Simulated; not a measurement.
# Simulated STM of 2H-VSeTe, 2 layers, 2H stacking, part 3 of 4

What would an STM show on 2H-VSeTe, 2 layers, 2H stacking at several biases?

Plane-wave DFT, PBE-D3(BJ), built-in PAW (the session's first sound run).

So far. Step 2 (Relaxing the slab): The lattice constant a goes from 3.465 to 3.419 Å.

### Step 3. Band densities for the images (continued)

Level of this step: plane-wave DFT, PBE-D3(BJ), built-in PAW; Tersoff-Hamann images.

Band density in the ca plane at fractional y = 0.667, with atoms of Te and Se and V within 0.2 Å of it.

Values in units of 1e-1 Å⁻³, 5 rows by 16 columns, each cell a mean:
```
0.0 0.0 0.0 0.0 0.2 0.4 0.7 0.9 0.4 0.1 0.2 0.9 1.0 0.6 0.7 0.8
0.0 0.0 0.0 0.1 0.4 0.8 1.0 0.8 0.7 0.4 0.2 0.7 1.0 0.9 0.9 0.7
0.0 0.0 0.0 0.1 1.1 0.9 1.0 0.4 1.0 1.4 0.3 0.2 0.8 6.0 3.9 0.3
0.0 0.0 0.0 0.1 1.3 0.8 0.8 0.3 0.5 1.3 0.4 0.1 0.7 9.7 6.1 0.3
0.0 0.0 0.0 0.1 0.7 1.0 1.1 0.6 1.1 0.9 0.3 0.5 0.9 1.8 1.4 0.5
```
Columns run along c (16.0 Å, from fractional 0.12 to 0.71 of the cell), rows up along a (3.4 Å). Atoms in or near the plane, at fractional coordinates: Te at (0.32, 0.33), Se at (0.44, 0.33), V at (0.63, 0.33).

By hand: a state at energy E under a flat barrier decays with κ = 0.512 √(barrier in eV) Å⁻¹. For the window at +1.2 V the mean barrier is 5.28 − (+0.60) = 4.68 eV, so κ = 1.11 Å⁻¹ for states at the zone centre; the fit gives 1.15 Å⁻¹. It is larger, as for states with momentum along the surface, which decay faster.

Over the biases and setpoints the corrugation runs from 0.022 to 0.52 Å.

### Step 4. Another functional: hamiltonian.xc = "lda"

This step: plane-wave DFT, LDA, built-in PAW; Tersoff-Hamann images, but for the change named below.

The geometry is kept and the functional is LDA; other changes against the main runs: but for the change named below files and no dispersion term, which doesn't act on the electrons.

Contents of input.yaml:

```yaml
crystal:
  lattice:
    - [3.4187280528, 0.0, 0.0]
    - [-1.7093640264, 2.9607053423, 0.0]
    - [0.0, 0.0, 26.7715624632]
  atoms:
    - { symbol: Te, position: [0.3333333333, 0.6666666667, 0.3175010802], spin: -0.04 }
    - { symbol: V, position: [0.0, 0.0, 0.3862942269], spin: 0.72 }
    - { symbol: Se, position: [0.3333333333, 0.6666666667, 0.4418520701], spin: -0.02 }
    - { symbol: Te, position: [0.0, 0.0, 0.5576188412], spin: 0.05 }
    - { symbol: V, position: [0.3333333333, 0.6666666667, 0.6264475786], spin: -0.85 }
    - { symbol: Se, position: [0.0, 0.0, 0.6824989198], spin: 0.02 }
magnetization:
  spin_polarized: true
kpoints:
  mp_grid: { grid: [24, 24, 1] }
hamiltonian:
  xc: lda
scf:
  occupations: { method: fermi_dirac, width: 0.05 }
  convergence: { dr2_threshold: 1.0e-09 }
  n_extra_bands: 13
efield:
  axis: 3
  dipole_correction: true
  ramp_position: 0.97
  ramp_width: 0.06
output:
  band_densities: [{ e_range: [-2.0, 0] }, { e_range: [0, 2.0] }]
  write_potential: true
  write_density: true
  volumetric_format: npy
```

On the command line:

```
dft run input.yaml --threads 4 --pin off --max-ram 6144MiB --backend cpu --events-out ev --progress --plain --runs-dir out
```

Numbers of over 12 decimals in the logs are rounded to 6 here.

The log of the run:

```text
[...]
Crystal: 6 atoms, lattice volume = 270.978 Å³
Basis set: ecut = 420 eV, 5261 PW (Γ)
Bands: 58, of which v1, the nominal top of the filled ones, is band 45 counted from 1 (44 counted from 0)
Symmetry: 6 space group operations
k-points: 61 of 576 (time reversal used)
[...]
Starting moments: Σ|m| = 1.7 μB on 6 of 6 sites
[...]
SCF iter   1: F=—  HF=-30142.223707 eV  |F-HF|=—  |Δ(HF+E_count)|=         —  Δρ=1.32e-2 (↑1.29e-2 ↓1.32e-2)  dr2=3.30e0  dr2_m=5.09e-2  M=-0.107 μB ∫|m|=1.411 μB  β_m=1.00  ethr=3.10e-3  p=0.000 e·Å  D=2.42e-8 V/Å  ΔV_dip=-0.00 eV  dr2_dipole=5.76e-3  V_vac-E_F(+/−)=6.10/6.10 eV  ⟨swp⟩=10.4  Hψ=32196  notcnv=0  defer=42
[...]
SCF iter  15: F=-30144.654481 eV  HF=-30144.654481 eV  |F-HF|=7.28e-11  |Δ(HF+E_count)|=    0.00e0  Δρ=2.06e-8 (↑1.27e-8 ↓2.06e-8)  dr2=1.23e-11  dr2_m=7.14e-14  M=-0.130 μB ∫|m|=1.784 μB  ethr=1.00e-12  p=-0.022 e·Å  D=-1.46e-2 V/Å  ΔV_dip=0.39 eV  dr2_dipole=3.29e-12  V_vac-E_F(+/−)=5.50/5.11 eV  ⟨swp⟩=1.0  Hψ=14675  notcnv=0
SCF 1 converged in 15 iterations: F = -30144.654481 eV  dr2 = 1.23e-11
[...]
SCF converged after 15 iterations
an eigenvalue changed by more than its tolerance at an iteration that met the thresholds in force, so the SCF went on 1 time: the last check found none over its tolerance
Magnetization: -0.1297 μB (44.9351 up, 45.0649 down)
Absolute magnetization: 1.7851 μB (∫|ρ↑−ρ↓|, with the PAW one-centre terms)
[...]
Per-site moments (μB) at R_I (Å): [(-0.022838, 1.113579), (0.598714, 1.019482), (-0.00895376, 1.019482), (0.025723, 1.113847), (-0.696194, 1.022771), (0.00347401, 1.022771)]
Free energy (F): -30144.654481 eV
[...]
Internal energy: -30144.625850 eV  (E = F + TS)
E sigma→0 (E₀):  -30144.640165 eV
Entropy (-TS):   -0.028631 eV (-4.772 meV/atom)
Fermi energy:    2.560266 eV
Dipole field:    D = -0.014644 V/Å  (p = -0.021930 e·Å, saw-weighted, corrected)
Work function:   Φ+ = 5.5029 eV   Φ− = 5.1109 eV
[...]
--- Band table (eV; the first three rows and the last of 122) ---
  k-point 0 ↑: bands = [... 41 lower, 2.0524, 2.4518, 2.4518, 2.9638, 3.3173, 5.0387, 5.0387, 5.3558, ... 9 higher]
  k-point 1 ↑: bands = [... 41 lower, 2.0319, 2.4074, 2.4290, 2.9605, 3.2964, 4.9706, 5.0313, 5.2743, ... 9 higher]
  k-point 2 ↑: bands = [... 41 lower, 1.9761, 2.2761, 2.3670, 2.9274, 3.2363, 4.8169, 4.9974, 5.0851, ... 9 higher]
  k-point 60 ↓: bands = [... 41 lower, -0.2561, 1.2537, 1.3294, 2.5117, 3.0475, 3.2525, 3.8496, 4.1296, ... 9 higher]
--- Band densities, each state counted as filled ---
  window                                       electrons  max residual (eV)  cut levels
  e_range: [-2, 0]                   5.552083 + 5.609375             3.0e-6           0
  e_range: [0, 2]                    4.510417 + 4.895833             4.1e-4           0
```

Run time: 86 s. Hardware: 4 threads of Arm Neoverse V2, shared host; peak memory 2.1 GiB; 5.5 min of CPU time.

This step gave:

```
energy at zero smearing        : -30144.6402 eV
total moment                   : -0.1297 μB
site moments                   : -0.02284, 0.5987, -0.008954, 0.02572, -0.6962, 0.003474 μB
work function, upper face      : 5.503 eV
work function, lower face      : 5.111 eV
dipole along the normal        : -0.02193 e·Å
decay constant at -2 V         : 1.400 Å⁻¹
decay constant at +2 V         : 1.123 Å⁻¹
step between the vacuum levels : 0.3920 eV
```

Tip height over the top atom over a1 and a2. Constant current at the density 1.519e-04 e/Å^3, sample bias -2 V.

Values in Å, 12 rows by 16 columns, each cell a mean:
```
3.20 3.19 3.15 3.10 3.03 2.96 2.87 2.83 2.85 2.90 2.98 3.05 3.12 3.16 3.19 3.21
3.16 3.14 3.08 3.02 2.94 2.86 2.79 2.78 2.84 2.91 3.00 3.06 3.12 3.16 3.18 3.18
3.10 3.06 2.99 2.92 2.82 2.75 2.72 2.75 2.83 2.91 3.00 3.05 3.10 3.12 3.13 3.13
3.01 2.96 2.88 2.81 2.72 2.68 2.69 2.74 2.83 2.91 2.98 3.02 3.06 3.07 3.07 3.05
2.91 2.86 2.80 2.74 2.70 2.69 2.73 2.77 2.84 2.89 2.94 2.97 2.99 2.99 2.98 2.95
2.85 2.83 2.81 2.79 2.79 2.79 2.80 2.82 2.85 2.87 2.90 2.91 2.92 2.91 2.90 2.88
2.88 2.89 2.90 2.90 2.90 2.90 2.89 2.88 2.87 2.86 2.86 2.85 2.86 2.86 2.86 2.87
2.97 2.99 3.01 3.01 3.00 2.98 2.95 2.92 2.88 2.85 2.83 2.83 2.85 2.87 2.91 2.94
3.07 3.09 3.10 3.09 3.07 3.04 2.99 2.94 2.89 2.85 2.84 2.85 2.89 2.94 2.99 3.03
3.15 3.16 3.15 3.14 3.10 3.06 3.00 2.95 2.88 2.86 2.86 2.90 2.97 3.02 3.08 3.12
3.19 3.20 3.18 3.16 3.11 3.06 2.98 2.93 2.87 2.87 2.91 2.96 3.04 3.09 3.14 3.17
3.21 3.21 3.18 3.14 3.08 3.02 2.94 2.89 2.86 2.88 2.95 3.01 3.09 3.14 3.18 3.20
```
Columns: a1 from 0 to 0.958; rows upwards: a2 from 0 to 0.958.

Tip height over the top atom over a1 and a2. Constant current at the density 1.439e-04 e/Å^3, sample bias -2 V, tip polarisation 0.4 along the up spin.

Values in Å, 12 rows by 16 columns, each cell a mean:
```
3.20 3.19 3.15 3.10 3.03 2.96 2.87 2.83 2.85 2.90 2.98 3.05 3.12 3.16 3.20 3.21
3.17 3.14 3.08 3.03 2.94 2.86 2.80 2.79 2.84 2.91 3.00 3.06 3.12 3.16 3.18 3.18
3.10 3.06 2.99 2.92 2.83 2.76 2.72 2.75 2.84 2.91 3.00 3.05 3.10 3.13 3.14 3.13
3.01 2.96 2.88 2.81 2.73 2.68 2.69 2.75 2.84 2.91 2.98 3.02 3.06 3.07 3.07 3.05
2.91 2.86 2.80 2.75 2.71 2.70 2.73 2.78 2.84 2.89 2.94 2.97 2.99 2.99 2.98 2.95
2.85 2.83 2.81 2.80 2.79 2.79 2.81 2.82 2.85 2.87 2.89 2.91 2.91 2.91 2.89 2.88
2.88 2.89 2.90 2.90 2.90 2.90 2.89 2.88 2.86 2.85 2.85 2.85 2.85 2.85 2.86 2.87
2.97 2.99 3.01 3.01 3.00 2.98 2.95 2.92 2.88 2.85 2.82 2.82 2.84 2.87 2.91 2.94
3.07 3.09 3.10 3.09 3.07 3.04 2.99 2.94 2.88 2.84 2.83 2.84 2.89 2.94 2.99 3.03
3.15 3.16 3.15 3.14 3.10 3.06 3.00 2.94 2.88 2.85 2.86 2.90 2.96 3.02 3.08 3.12
3.19 3.20 3.18 3.16 3.11 3.06 2.98 2.92 2.87 2.86 2.90 2.96 3.04 3.09 3.14 3.17
3.21 3.21 3.18 3.14 3.08 3.02 2.94 2.88 2.86 2.88 2.95 3.01 3.09 3.14 3.18 3.20
```
Columns: a1 from 0 to 0.958; rows upwards: a2 from 0 to 0.958.

Tip height over the top atom over a1 and a2. Constant current at the density 2.695e-04 e/Å^3, sample bias +2 V.

Ten even steps from '0' (2.89 Å) to '9' (3.08 Å):
```
999887654433334456788999
998876543322233456788999
988765432222223456788999
887654322111223456788898
776543211001123456778888
765432110001123456777877
654321100001123456677776
543221000001223456666666
443210000001234455666655
432210000012234455565554
332211111122334455555544
332221112223344455555444
333222222333444445544444
443333333444444444444444
444444444444444444444444
555555555555544444445555
666666666555554444555556
777777766655554445555666
788887776665544445566677
888888776655544455566778
999988876655444455667888
999998776554444455677899
999988766544444456678899
999987765443334456778999
```
Columns: a1 from 0 to 0.958; rows upwards: a2 from 0 to 0.958.

Tip height over the top atom over a1 and a2. Constant current at the density 2.281e-04 e/Å^3, sample bias +2 V, tip polarisation 0.4 along the up spin.

Values in Å, 12 rows by 16 columns, each cell a mean:
```
3.10 3.09 3.07 3.04 3.01 2.98 2.95 2.94 2.94 2.96 2.99 3.02 3.05 3.07 3.09 3.10
3.08 3.06 3.03 3.00 2.96 2.94 2.91 2.91 2.93 2.95 2.99 3.02 3.05 3.07 3.09 3.09
3.04 3.02 2.99 2.96 2.92 2.90 2.89 2.89 2.92 2.95 2.99 3.02 3.05 3.06 3.06 3.06
3.00 2.98 2.94 2.91 2.89 2.87 2.88 2.89 2.92 2.95 2.99 3.01 3.03 3.04 3.04 3.03
2.97 2.94 2.92 2.90 2.88 2.88 2.89 2.91 2.94 2.96 2.98 3.00 3.01 3.01 3.00 2.99
2.95 2.93 2.92 2.91 2.91 2.91 2.92 2.93 2.95 2.96 2.98 2.99 2.99 2.99 2.98 2.97
2.96 2.95 2.95 2.95 2.95 2.95 2.96 2.96 2.97 2.97 2.98 2.98 2.98 2.98 2.97 2.97
2.99 2.99 2.99 2.99 2.99 2.99 2.99 2.98 2.98 2.98 2.97 2.97 2.98 2.98 2.98 2.99
3.03 3.04 3.04 3.04 3.03 3.02 3.01 3.00 2.98 2.98 2.98 2.98 2.99 3.00 3.01 3.02
3.07 3.07 3.07 3.06 3.05 3.03 3.01 3.00 2.98 2.98 2.98 2.99 3.00 3.02 3.04 3.05
3.09 3.09 3.09 3.07 3.05 3.03 3.00 2.99 2.97 2.97 2.98 3.00 3.02 3.05 3.07 3.08
3.10 3.10 3.09 3.07 3.04 3.01 2.98 2.96 2.96 2.96 2.99 3.01 3.04 3.06 3.09 3.10
```
Columns: a1 from 0 to 0.958; rows upwards: a2 from 0 to 0.958.

Site moment by atom:

```csv
atom,site moment (μB)
Te1,-0.023
V2,0.599
Se3,-0.009
Te4,0.026
V5,-0.696
Se6,0.003
```

The work function comes to 5.50 eV, +0.22 eV from the first level.

### Step 5. Another functional: hamiltonian.xc = "rpbe"

This step: plane-wave DFT, RPBE, built-in PAW; Tersoff-Hamann images, but for the change named below.

The geometry is kept and the functional is RPBE; other changes against the main runs: but for the change named below files and no dispersion term, which doesn't act on the electrons.

input.yaml: that of step 4 with these lines changed.

```diff
@@ -17,3 +17,3 @@
 hamiltonian:
-  xc: lda
+  xc: rpbe
 scf:
```

The log of the run:

```text
[...]
Crystal: 6 atoms, lattice volume = 270.978 Å³
Basis set: ecut = 420 eV, 5261 PW (Γ)
Bands: 58, of which v1, the nominal top of the filled ones, is band 45 counted from 1 (44 counted from 0)
Symmetry: 6 space group operations
k-points: 61 of 576 (time reversal used)
[...]
Starting moments: Σ|m| = 1.7 μB on 6 of 6 sites
[...]
SCF iter   1: F=—  HF=-30763.128064 eV  |F-HF|=—  |Δ(HF+E_count)|=         —  Δρ=1.32e-2 (↑1.28e-2 ↓1.32e-2)  dr2=3.14e0  dr2_m=9.80e-2  M=-0.092 μB ∫|m|=1.233 μB  β_m=1.00  ethr=3.10e-3  p=0.000 e·Å  D=2.42e-8 V/Å  ΔV_dip=-0.00 eV  dr2_dipole=5.55e-3  V_vac-E_F(+/−)=5.79/5.79 eV  ⟨swp⟩=10.2  Hψ=31956  notcnv=0  defer=57
[...]
SCF iter  15: F=-30764.421000 eV  HF=-30764.421000 eV  |F-HF|=2.18e-10  |Δ(HF+E_count)|=  2.22e-10  Δρ=1.26e-7 (↑7.27e-8 ↓1.26e-7)  dr2=1.77e-10  dr2_m=1.47e-11  M=-0.152 μB ∫|m|=2.410 μB  ethr=1.00e-12  p=-0.033 e·Å  D=-2.19e-2 V/Å  ΔV_dip=0.58 eV  dr2_dipole=3.92e-13  V_vac-E_F(+/−)=5.19/4.61 eV  ⟨swp⟩=11.8  Hψ=27819  notcnv=0
SCF 1 converged in 15 iterations: F = -30764.421000 eV  dr2 = 1.77e-10
[...]
SCF converged after 15 iterations
Magnetization: -0.1516 μB (44.9242 up, 45.0758 down)
Absolute magnetization: 2.4096 μB (∫|ρ↑−ρ↓|, with the PAW one-centre terms)
[...]
Per-site moments (μB) at R_I (Å): [(-0.050724, 1.113579), (0.766655, 1.019482), (-0.026418, 1.019482), (0.059219, 1.113847), (-0.886792, 1.022771), (0.024846, 1.022771)]
Free energy (F): -30764.421000 eV
[...]
Internal energy: -30764.408271 eV  (E = F + TS)
E sigma→0 (E₀):  -30764.414635 eV
Entropy (-TS):   -0.012729 eV (-2.122 meV/atom)
Fermi energy:    3.015145 eV
Dipole field:    D = -0.021851 V/Å  (p = -0.032723 e·Å, saw-weighted, corrected)
Work function:   Φ+ = 5.1915 eV   Φ− = 4.6065 eV
[...]
--- Band table (eV; the first three rows and the last of 122) ---
  k-point 0 ↑: bands = [... 41 lower, 2.3404, 2.9325, 2.9325, 3.2772, 4.0071, 5.3667, 5.3667, 5.8045, ... 9 higher]
  k-point 1 ↑: bands = [... 41 lower, 2.3197, 2.8804, 2.9095, 3.2679, 3.9917, 5.3020, 5.3581, 5.7304, ... 9 higher]
  k-point 2 ↑: bands = [... 41 lower, 2.2631, 2.7294, 2.8474, 3.2163, 3.9449, 5.1542, 5.3211, 5.5549, ... 9 higher]
  k-point 60 ↓: bands = [... 41 lower, 0.0792, 1.6423, 1.6460, 2.8178, 3.5184, 3.5778, 4.4959, 4.5350, ... 9 higher]
--- Band densities, each state counted as filled ---
  window                                       electrons  max residual (eV)  cut levels
  e_range: [-2, 0]                   5.359375 + 5.381944             3.3e-6           0
  e_range: [0, 2]                    4.447917 + 5.029514             4.9e-4           0
```

Run time: 73 s. Hardware: 4 threads; peak memory 2.1 GiB.

Numbers from this step:

- energy at zero smearing: -30764.4146 eV
- total moment: -0.1516 μB
- site moments: -0.05072, 0.7667, -0.02642, 0.05922, -0.8868, 0.02485 μB
- work function, upper face: 5.192 eV
- work function, lower face: 4.607 eV
- dipole along the normal: -0.03272 e·Å
- decay constant at -2 V: 1.311 Å⁻¹
- decay constant at +2 V: 1.057 Å⁻¹
- step between the vacuum levels: 0.5850 eV

Tip height over the top atom over a1 and a2. Constant current at the density 2.016e-04 e/Å^3, sample bias -2 V.

Ten even steps from '_' (2.69 Å) to '@' (3.21 Å):
```
@@@@@@@@%%####**++==--------==++**####%%@@@@@@@@
@@@@@@%%%%##**++==--::::::--==++**##%%%%@@@@@@@@
@@@@%%%%##**++==--::::::::--==++**##%%%%@@@@@@@@
%%%%%%##**++==--::......::--==++**##%%%%%%@@@@@@
%%####**++==--::........::--==++**####%%%%%%%%%%
####**++==--::..______..::--==++**######%%%%%%##
****++==--::..________..::--==++****############
++++==--::..__________..::--==++++**************
====--::....________....::--====++++********++++
==--::::....______....::::--======++++++++++====
----::::............::::------================--
----::::::::::::::::::--------------------------
------------------------------------------------
======================----------::::::----------
==++++++++++++++++======------::::::::------====
++**************++++====----::::::::::----====++
**############****++++==----::::::::----==++++**
####%%%%%%######****++==----::::::----==++****##
%%%%%%%%%%%%####****++==------------==++****####
%%@@@@@@%%%%%%##****++==----------==++****##%%%%
@@@@@@@@@@%%%%##****++==--------==++****##%%%%@@
@@@@@@@@@@%%%%##**++====------====++**##%%%%@@@@
@@@@@@@@@@%%####**++==--------==++**####%%@@@@@@
@@@@@@@@%%%%##**++====------====++**##%%%%@@@@@@
```
Columns: a1 from 0 to 0.958; rows upwards: a2 from 0 to 0.958.

Tip height over the top atom over a1 and a2. Constant current at the density 1.816e-04 e/Å^3, sample bias -2 V, tip polarisation 0.4 along the up spin.

Ten even steps from '0' (2.68 Å) to '9' (3.21 Å):
```
999987765432234567789999
999887654322234567889999
998876543222234567889999
888765432111234567888999
877654321111234567788888
776543210001234567778887
665432100001234566777777
554321000001234556666666
443211000011234455666655
432211000112234445555544
322211111122233444444443
322222222222333333333333
333333333333333333333333
444444444443333222223333
455555555444332222223344
566666665544332222233445
677777766554332222334556
778887776654332223345667
888888776654332233456677
899988876654333334566788
999998876654333345667889
999998876544333445678899
999998776543333456778999
999988765443334456788999
```
Columns: a1 from 0 to 0.958; rows upwards: a2 from 0 to 0.958.

Tip height over the top atom over a1 and a2. Constant current at the density 2.809e-04 e/Å^3, sample bias +2 V.

Ten even steps from '_' (2.88 Å) to '@' (3.09 Å):
```
@@@@@@%%%%##**++++==--------==++++**##%%%%@@@@@@
@@@@%%%%##**++++==--::::::--==++++**##%%%%@@@@@@
@@%%%%##**++++==--::::::::--==++++**##%%%%@@@@@@
%%%%##**++++==--::......::--==++++**##%%%%@@@@@@
%%##**++++--::::........::::--++++**##%%%%%%%%%%
##**++++==::....______....::==++++**####%%%%%%##
**++++==--::..________..::--==++++**############
++++==--::..__________..::--==++++****######****
++==--::....________....::--==++++************++
==--::::....______....::::--==++++**********++++
==--::::............::::--====++++++++++++++++==
----::::::::..::::::::----====++++++++++++++====
==--------::::--------======++++++++++++++++====
==========--==============++++++++++++++++++====
++++++++++++++++++++++++++++++++++++++++++++++++
++++++++++++++++++++++++++++++++++++++++++++++++
**********************++++++++++++++++++++******
################******++++++++++++++++++******##
%%%%%%%%%%%%######****++++++++++++++++****######
%%%%%%%%%%%%%%####****++++++++++++++****####%%%%
@@@@@@@@@@%%%%####****++++++++++++****####%%%%@@
@@@@@@@@@@%%%%##****++++======++++****##%%%%@@@@
@@@@@@@@@@%%####**++++========++++**####%%@@@@@@
@@@@@@@@%%%%##**++++====--====++++**##%%%%@@@@@@
```
Columns: a1 from 0 to 0.958; rows upwards: a2 from 0 to 0.958.

Tip height over the top atom over a1 and a2. Constant current at the density 2.379e-04 e/Å^3, sample bias +2 V, tip polarisation 0.4 along the up spin.

Ten even steps from '0' (2.85 Å) to '9' (3.11 Å):
```
999887654433334456788999
999876544322234456789999
988765543222234556788999
887665432111234566788999
876554321111234556788888
765543210001234556778887
654432100001234456777777
544321000001234456677766
443211000011234456666665
432211000112234455666554
332211111122334455555544
332222222223344455555444
333333333333444445544444
444444444444444444444444
444555544444444444444444
555565555555544444445555
666666666655554444555566
777777776665554445556667
888888777665544445566777
889888877665544455667788
999998877655444455677889
999998876654444456678899
999998776544444456778999
999988765443334456788999
```
Columns: a1 from 0 to 0.958; rows upwards: a2 from 0 to 0.958.

Site moment by atom:

```csv
atom,site moment (μB)
Te1,-0.051
V2,0.767
Se3,-0.026
Te4,0.059
V5,-0.887
Se6,0.025
```

The work function comes to 5.19 eV, -0.09 eV from the first level.

(Part 3 of 4 ends here.)

[Logs are printed without paths, hosts, clocks, repeated set-up lines and the standing remarks that a program may print on its own settings, such as how far it seeks lower states.]

[Hosts, paths, dates, database ids (printed as entryN), source tags and the programs' standing remarks are cut or masked in the printed files.]
